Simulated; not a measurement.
# AlIn (built on the sites of a database entry of ScBi): phonon inputs changed, part 2 of 2

Aim: a phonon run on AlIn (built on the sites of a database entry of ScBi) at the usual settings, then tests of other inputs against it.

DFT PBEsol, scalar-relativistic, plane waves, PAW.

So far, highest frequency on the path or at a solved wavevector (cm⁻¹): step 3 (phonons on a q mesh) 236.

The structure was built from a prototype and need not be the compound's stable phase.

## (5) Test: symmetry off

The change under test: symmetry off. The result should not change, only the cost. Against the base run the input also has no q mesh.

input.yaml

```yaml
crystal:
  lattice:
    - [0.0, 2.8518048579, 2.8518048579]
    - [2.8518048579, 0.0, 2.8518048579]
    - [2.8518048579, 2.8518048579, 0.0]
  atoms:
    - { symbol: Al, position: [0.5, 0.5, 0.5] }
    - { symbol: In, position: [0.0, 0.0, 0.0] }
  symmetry: { detect: false }
kpoints:
  mp_grid: { grid: [12, 12, 12] }
hamiltonian:
  xc: pbesol
scf:
  occupations: { method: methfessel_paxton, width: 0.2 }
output:
  eigenvalues: true
phonons:
  method: dfpt
```

Command:

```
> dft run input.yaml --threads 4 --pin off --max-ram 7168MiB --backend cpu --events-out ev --progress --plain --runs-dir out
```

Numbers of over 12 decimals in the logs are rounded to 6 here.

Log:

```text
[...]
Crystal: 2 atoms, lattice volume = 46.386 Å³
Basis set: ecut = 420 eV, 893 PW (Γ), exchange–correlation on 54×54×54 points (8 copies of the dense FFT grid, shifted against one another)
Bands: 12, of which v1, the nominal top of the filled ones, is band 8 counted from 1 (7 counted from 0)
Symmetry: 1 space group operations
k-points: 868 of 1728 (time reversal used)
[...]
SCF iter   1: F=—  HF=-6049.382540 eV  |F-HF|=—  |Δ(HF+E_count)|=         —  Δρ=2.70e-3  dr2=3.67e-3  ethr=1.77e-3  ⟨swp⟩=5.2  Hψ=63251  notcnv=0
[...]
SCF iter   9: F=-6049.379964 eV  HF=-6049.379964 eV  |F-HF|=0.00e0  |Δ(HF+E_count)|=  3.72e-10  S|Δr|=    0.00e0  Δρ=9.28e-8  dr2=3.15e-12  ethr=1.00e-12  ⟨swp⟩=5.3  Hψ=53394  notcnv=0
SCF 1 converged in 9 iterations: F = -6049.379964 eV  dr2 = 3.15e-12
[...]
SCF converged after 9 iterations
[...]
Free energy (F): -6049.379964 eV
[...]
Internal energy: -6049.383225 eV  (E = F + TS)
E sigma→0 (E₀):  -6049.380779 eV
Entropy (-TS):   0.003260 eV (1.630 meV/atom)
Fermi energy:    7.979628 eV
Step filling:    the computed levels leave a gap of 0.0000 eV = 0.0 smearing widths at the electron count; against every level under it full and every level over it empty, smearing changes F+E_penalty+E_count by +0.798 meV and its σ→0 estimate by -0.017 meV
[...]
--- Band table (eV; the first three rows and the last of 868) ---
  k-point 0: bands = [... 4 lower, -6.3382, -1.5669, 10.4315, 10.4315, 10.4315, 13.1089, 14.5346, 14.5346]
  k-point 1: bands = [... 4 lower, -6.3349, -1.4685, 9.5361, 10.3990, 10.3990, 13.4624, 14.5134, 14.7034]
  k-point 2: bands = [... 4 lower, -6.3245, -1.1729, 7.9271, 10.3374, 10.3374, 13.2343, 14.2013, 14.2013]
  k-point 867: bands = [... 4 lower, -6.2752, 1.8340, 2.1413, 10.7735, 10.7735, 11.2560, 11.2560, 12.5101]
[...]
k mesh reduced under 1 symmetry operation, with k and −k counted as one. Each operation leaves every solved perturbation unchanged. A smaller set is not used because the run's symmetry group and k mesh have no further operation
  ASR residual: 2.872e-5 → 0.000e0 eV/Å²; symmetrization residual: 5.436e-6 eV/Å²
  ASR residual per site (eV/Å²): 5.33e-6 2.87e-5
  Γ frequencies (cm⁻¹): 0.00 0.00 0.00 213.37 213.37 213.37
[...]
```

It took 46 s on 4 threads of Intel Xeon 6975P-C (Granite Rapids), shared host; peak memory 1.8 GiB; 2.8 min of CPU time.

This step gave:

| Item | Value |
| --- | --- |
| sum-rule residual before enforcement | 2.87e-5 eV/Å² |

Patterns of degenerate modes are one choice out of their space. The modes at Γ (shares of kinetic energy by element, %):

| mode | frequency (cm⁻¹) | symmetry | Al % | In % |
| --- | --- | --- | --- | --- |
| 1 | 0.0 | acoustic | 19 | 81 |
| 2 | 0.0 | acoustic | 19 | 81 |
| 3 | 0.0 | acoustic | 19 | 81 |
| 4 | 213.4 | T1u | 81 | 19 |
| 5 | 213.4 | T1u | 81 | 19 |
| 6 | 213.4 | T1u | 81 | 19 |

With symmetry off the modes at Γ move by less than 0.1 cm⁻¹.

## (6) Test: Methfessel-Paxton smearing 0.05 eV

The change under test: Methfessel-Paxton smearing 0.05 eV. Smearing changes how the states near the Fermi level or the gap screen a displacement. Against the base run the input also has a 2×2×2 q mesh.

input.yaml

```yaml
crystal:
  lattice:
    - [0.0, 2.8518048579, 2.8518048579]
    - [2.8518048579, 0.0, 2.8518048579]
    - [2.8518048579, 2.8518048579, 0.0]
  atoms:
    - { symbol: Al, position: [0.5, 0.5, 0.5] }
    - { symbol: In, position: [0.0, 0.0, 0.0] }
kpoints:
  mp_grid: { grid: [12, 12, 12] }
hamiltonian:
  xc: pbesol
scf:
  occupations: { method: methfessel_paxton, width: 0.05 }
output:
  eigenvalues: true
phonons:
  method: dfpt
  qmesh: [2, 2, 2]
  temperatures: { t_max: 1000, t_step: 50 }
  qpath:
    path:
      - [[0.0, 0.0, 0.0], [0.5, 0.0, 0.5], [0.625, 0.25, 0.625]]
      - [[0.375, 0.375, 0.75], [0.0, 0.0, 0.0], [0.5, 0.5, 0.5], [0.5, 0.25, 0.75], [0.5, 0.0, 0.5]]
    npoints: 10
```

Log:

```text
[...]
Crystal: 2 atoms, lattice volume = 46.386 Å³
Basis set: ecut = 420 eV, 893 PW (Γ), exchange–correlation on 54×54×54 points (8 copies of the dense FFT grid, shifted against one another)
Bands: 12, of which v1, the nominal top of the filled ones, is band 8 counted from 1 (7 counted from 0)
Symmetry: 48 space group operations
k-points: 72 of 1728
[...]
SCF iter   1: F=—  HF=-6049.383275 eV  |F-HF|=—  |Δ(HF+E_count)|=         —  Δρ=2.70e-3  dr2=3.63e-3  ethr=1.77e-3  ⟨swp⟩=6.0  Hψ=5636  notcnv=0
[...]
SCF iter   8: F=-6049.380721 eV  HF=-6049.380721 eV  |F-HF|=3.64e-12  |Δ(HF+E_count)|=  9.46e-11  S|Δr|=    0.00e0  Δρ=1.31e-7  dr2=6.04e-12  ethr=1.00e-12  ⟨swp⟩=6.1  Hψ=4247  notcnv=0
SCF 1 converged in 8 iterations: F = -6049.380721 eV  dr2 = 6.04e-12
[...]
SCF iter   5: F=-6049.380721 eV  HF=-6049.380721 eV  |F-HF|=9.09e-13  |Δ(HF+E_count)|=  3.64e-12  S|Δr|=    0.00e0  Δρ=2.56e-8  dr2=1.87e-13  ethr=1.00e-12  ⟨swp⟩=2.4  Hψ=2081  notcnv=0
SCF 2 converged in 5 iterations: F = -6049.380721 eV  dr2 = 1.87e-13
[...]
SCF converged after 8 iterations
[...]
Free energy (F): -6049.380721 eV
[...]
Internal energy: -6049.380942 eV  (E = F + TS)
E sigma→0 (E₀):  -6049.380776 eV
Entropy (-TS):   0.000221 eV (0.110 meV/atom)
Fermi energy:    7.975370 eV
[...]
--- Band table (eV; the first three rows and the last of 72) ---
  k-point 0: bands = [... 4 lower, -6.3378, -1.5668, 10.4317, 10.4317, 10.4317, 13.1092, 14.5347, 14.5347]
  k-point 1: bands = [... 4 lower, -6.3345, -1.4685, 9.5363, 10.3992, 10.3992, 13.4626, 14.5135, 14.7035]
  k-point 2: bands = [... 4 lower, -6.3242, -1.1728, 7.9273, 10.3376, 10.3376, 13.2344, 14.2014, 14.2014]
  k-point 71: bands = [... 4 lower, -6.2456, 3.3580, 4.1747, 5.2421, 5.2421, 12.9829, 13.1253, 15.1111]
[...]
ASR residual: 3.960e-5 → 0.000e0 eV/Å²; symmetrization residual: 7.642e-7 eV/Å²
  ASR residual per site (eV/Å²): 5.24e-6 3.96e-5
  Γ frequencies (cm⁻¹): 0.00 0.00 0.00 214.87 214.87 214.87
--- Phonons (arbitrary-q DFPT): 3 irreducible q on the 2×2×2 mesh ---
[...]
interpolated dispersion: 62 rows × 6 modes
[...]
```

It took 18 s on 4 threads; peak memory 0.98 GiB.

Numbers from this step:

- sum-rule residual before enforcement: 3.96e-5 eV/Å²
- lowest frequency on the path: -70.04 cm⁻¹
- highest frequency on the path or at a solved wavevector: 236.1 cm⁻¹
- highest optical mode at the zone centre (no LO-TO term): 214.9 cm⁻¹
- lowest optical zone-centre mode: 214.9 cm⁻¹
- lowest mode on the q mesh (acoustic modes at Γ apart): -54.28 cm⁻¹

Frequencies (cm⁻¹) solved at each irreducible wavevector; negative means imaginary. Frequencies by wavevector, by row:

| q in reciprocal lattice units | star | mode 1 | mode 2 | mode 3 | mode 4 | mode 5 | mode 6 |
| --- | --- | --- | --- | --- | --- | --- | --- |
| 0 0 0 | 1 | 0 | 0 | 0 | 214.9 | 214.9 | 214.9 |
| 0 0 -0.5 | 4 | 86.5 | 86.5 | 97.4 | 156.5 | 156.5 | 160.4 |
| 0 -0.5 -0.5 | 3 | -54.3 | -39.5 | -39.5 | 223.2 | 223.2 | 236.1 |

Patterns of degenerate modes are one choice out of their space. Modes at Γ, with each element's share of the kinetic energy:

| mode | frequency (cm⁻¹) | symmetry | Al % | In % |
| --- | --- | --- | --- | --- |
| 1 | 0.0 | acoustic | 19 | 81 |
| 2 | 0.0 | acoustic | 19 | 81 |
| 3 | 0.0 | acoustic | 19 | 81 |
| 4 | 214.9 | T1u | 81 | 19 |
| 5 | 214.9 | T1u | 81 | 19 |
| 6 | 214.9 | T1u | 81 | 19 |

With Methfessel-Paxton smearing 0.05 eV the modes at Γ move by up to 1.5 cm⁻¹.

## (7) Results

* highest optical mode at the zone centre (no LO-TO term), base: 213 cm⁻¹
* lowest optical zone-centre mode, base: 213 cm⁻¹
* highest optical mode at the zone centre (no LO-TO term), symmetry off: 213 cm⁻¹
* lowest optical zone-centre mode, symmetry off: 213 cm⁻¹
* highest optical mode at the zone centre (no LO-TO term), Methfessel-Paxton smearing 0.05 eV: 215 cm⁻¹
* lowest optical zone-centre mode, Methfessel-Paxton smearing 0.05 eV: 215 cm⁻¹

In words: Of the tests that ran, the largest move (1.5 cm⁻¹) comes with Methfessel-Paxton smearing 0.05 eV. With a key typed from memory the run was refused at the start: a misspelt key. With symmetry off the modes at Γ move by less than 0.1 cm⁻¹. With Methfessel-Paxton smearing 0.05 eV the modes at Γ move by up to 1.5 cm⁻¹. The base run itself has imaginary modes: it ran to its end, but the structure is not a minimum. With no gap, or one that is small against the smearing, the frequencies hang on the k mesh and the smearing, most of all near Kohn anomalies. The starting cell was built on a prototype and not taken from a measurement, so the phase need not exist. These are harmonic frequencies at zero temperature: anharmonic shifts, linewidths and thermal expansion are left out.

[Logs are printed without paths, hosts, clocks, repeated set-up lines and the standing remarks that a program may print on its own settings, such as how far it seeks lower states.]

[Hosts, paths, dates, database ids (printed as entryN), source tags and the programs' standing remarks are cut or masked in the printed files.]
